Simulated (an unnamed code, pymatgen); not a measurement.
**Mg₃As: how the pattern answers P in place of As**

```cif
data_sample
_cell_length_a 5.86726
_cell_length_b 5.86726
_cell_length_c 6.19133
_cell_angle_alpha 90.0000
_cell_angle_beta 90.0000
_cell_angle_gamma 120.0000
_space_group_name_H-M_alt 'P6_3/mcm'
_space_group_IT_number 193
loop_
_space_group_symop_operation_xyz
  'x,y,z'
  '-x,-y,-z'
  'x-y,x,z+1/2'
  '-x+y,-x,-z+1/2'
  '-y,x-y,z'
  'y,-x+y,-z'
  '-x,-y,z+1/2'
  'x,y,-z+1/2'
  '-x+y,-x,z'
  'x-y,x,-z'
  'y,-x+y,z+1/2'
  '-y,x-y,-z+1/2'
  '-y,-x,-z'
  'y,x,z'
  '-x,-x+y,-z+1/2'
  'x,x-y,z+1/2'
  '-x+y,y,-z'
  'x-y,-y,z'
  'y,x,-z+1/2'
  '-y,-x,z+1/2'
  'x,x-y,-z'
  '-x,-x+y,z'
  'x-y,-y,-z+1/2'
  '-x+y,y,z+1/2'
loop_
_atom_site_label
_atom_site_type_symbol
_atom_site_fract_x
_atom_site_fract_y
_atom_site_fract_z
_atom_site_occupancy
  As1 As 0.000000 0.000000 0.000000 1
  Mg1 Mg 0.37687 0.000000 0.250000 1
```

The structure is made up (other elements in a known structure type) and was relaxed with DFT (r2SCAN) in that symmetry; it need not be stable.

Simulated with pymatgen: kinematic powder X-ray diffraction, neutral independent atoms without anomalous dispersion, Lorentz-polarisation factor of an unpolarised beam without monochromator; no thermal factor.

Radiation: Cr Kα (mean) X-rays, λ = 2.291 Å; lines of intensity 1 or more. Sites are counted in the order of the table. The series: P in place of As, at the fixed cell. At x = 0.4 the mixed sites hold 0.6 As, 0.4 P (multiplicity 2), and the other members scale with x.

Line positions don't change along the series; relative intensities do.

| 2θ (°) | hkl | x = 0 | 0.1 | 0.4 |
| --- | --- | --- | --- | --- |
| 26.06 | 100 | 100.0 | 100.0 | 100.0 |
| 43.44 | 002 | <1 | <1 | 1.4 |
| 45.97 | 110 | 9.0 | 8.2 | 5.1 |
| 51.20 | 111 | 30.5 | 35.0 | 56.8 |
| 51.35 | 102 | 62.0 | 63.8 | 71.8 |
| 53.60 | 200 | 38.2 | 40.0 | 47.8 |
| 65.09 | 112 | 52.2 | 55.0 | 67.3 |
| 71.36 | 202 | 8.1 | 7.6 | 5.8 |
| 73.23 | 210 | 17.6 | 17.8 | 18.5 |
| 77.29 | 211 | 3.6 | 4.1 | 6.7 |

Among lines that reach an intensity of 2 and stay in both lists, at x = 0.4 111 rises most in proportion (30.5 to 56.8) and 110 falls most (9.0 to 5.1). Each list is scaled to its own strongest line, so a change of that line moves all others; ratios of lines are what counts.

The contrast between As and P is 18 electrons for X-rays and 1.45 fm for neutrons (6.58 and 5.13 fm).

**Question.** A further sample has I(111) = 47.71 and I(110) = 6.18. What is x?

The ratio I(111)/I(110) runs 3.380 at 0, 4.294 at 0.1, 11.201 at 0.4. The sample's 7.720 interpolates to 0.284 on a logarithmic scale of the ratio; the value used was 0.3.

The same ends with neutrons of λ = 1.594 Å (no thermal factor), 2θ from 10° to 85°, the lines of either list (24 at most); a dash means under 2:

| 2θ (°) | hkl | x = 0 | 0.4 |
| --- | --- | --- | --- |
| 18.05 | 100 | 19.4 | 14.5 |
| 29.84 | 002 | 12.3 | 13.8 |
| 34.99 | 111 | 100.0 | 100.0 |
| 35.09 | 102 | 47.4 | 41.4 |
| 36.56 | 200 | 41.4 | 37.6 |
| 43.96 | 112 | 80.0 | 73.5 |
| 49.04 | 210 | 14.1 | 11.7 |
| 51.51 | 211 | 18.8 | 18.8 |
| 56.14 | 300 | 49.4 | 46.5 |
| 56.35 | 113 | 43.9 | 43.9 |
| 58.47 | 212 | 22.0 | 18.3 |
| 61.98 | 004 | 19.6 | 18.6 |
| 64.88 | 302 | 8.0 | 9.6 |
| 65.13 | 104 | 3.9 | 2.9 |
| 67.89 | 221 | 22.1 | 22.1 |
| 69.07 | 213 | 12.1 | 12.1 |
| 70.90 | 311 | 23.9 | 23.9 |
| 73.92 | 222 | 24.6 | 22.2 |
| 74.16 | 204 | 26.7 | 24.2 |
| 76.83 | 312 | 50.5 | 45.8 |
| 82.80 | 214 | 13.5 | 11.2 |
| 83.61 | 223 | 17.3 | 17.3 |

Wall times in the study that this comes from, which may hold more runs than are used here (Mg3As), all on 4 threads of Intel Xeon Platinum 8488C (Sapphire Rapids), shared host:

| program | run | level | atoms | k-mesh | cutoff | runs | wall time |
| --- | --- | --- | --- | --- | --- | --- | --- |
| pymatgen | X-ray powder pattern | – | – | – | – | 4 | 1.2 to 2.3 s each |
| pymatgen | neutron powder pattern | – | – | – | – | 2 | 1.2 to 1.3 s each |
| unnamed code | cell relaxation | r2SCAN | 8 | 5×5×5 | 500 eV | 1 | 62 s |

[Logs are printed without paths, hosts, clocks, repeated set-up lines and the standing remarks that a program may print on its own settings, such as how far it seeks lower states.]

[A formula made up here can match a known compound.]
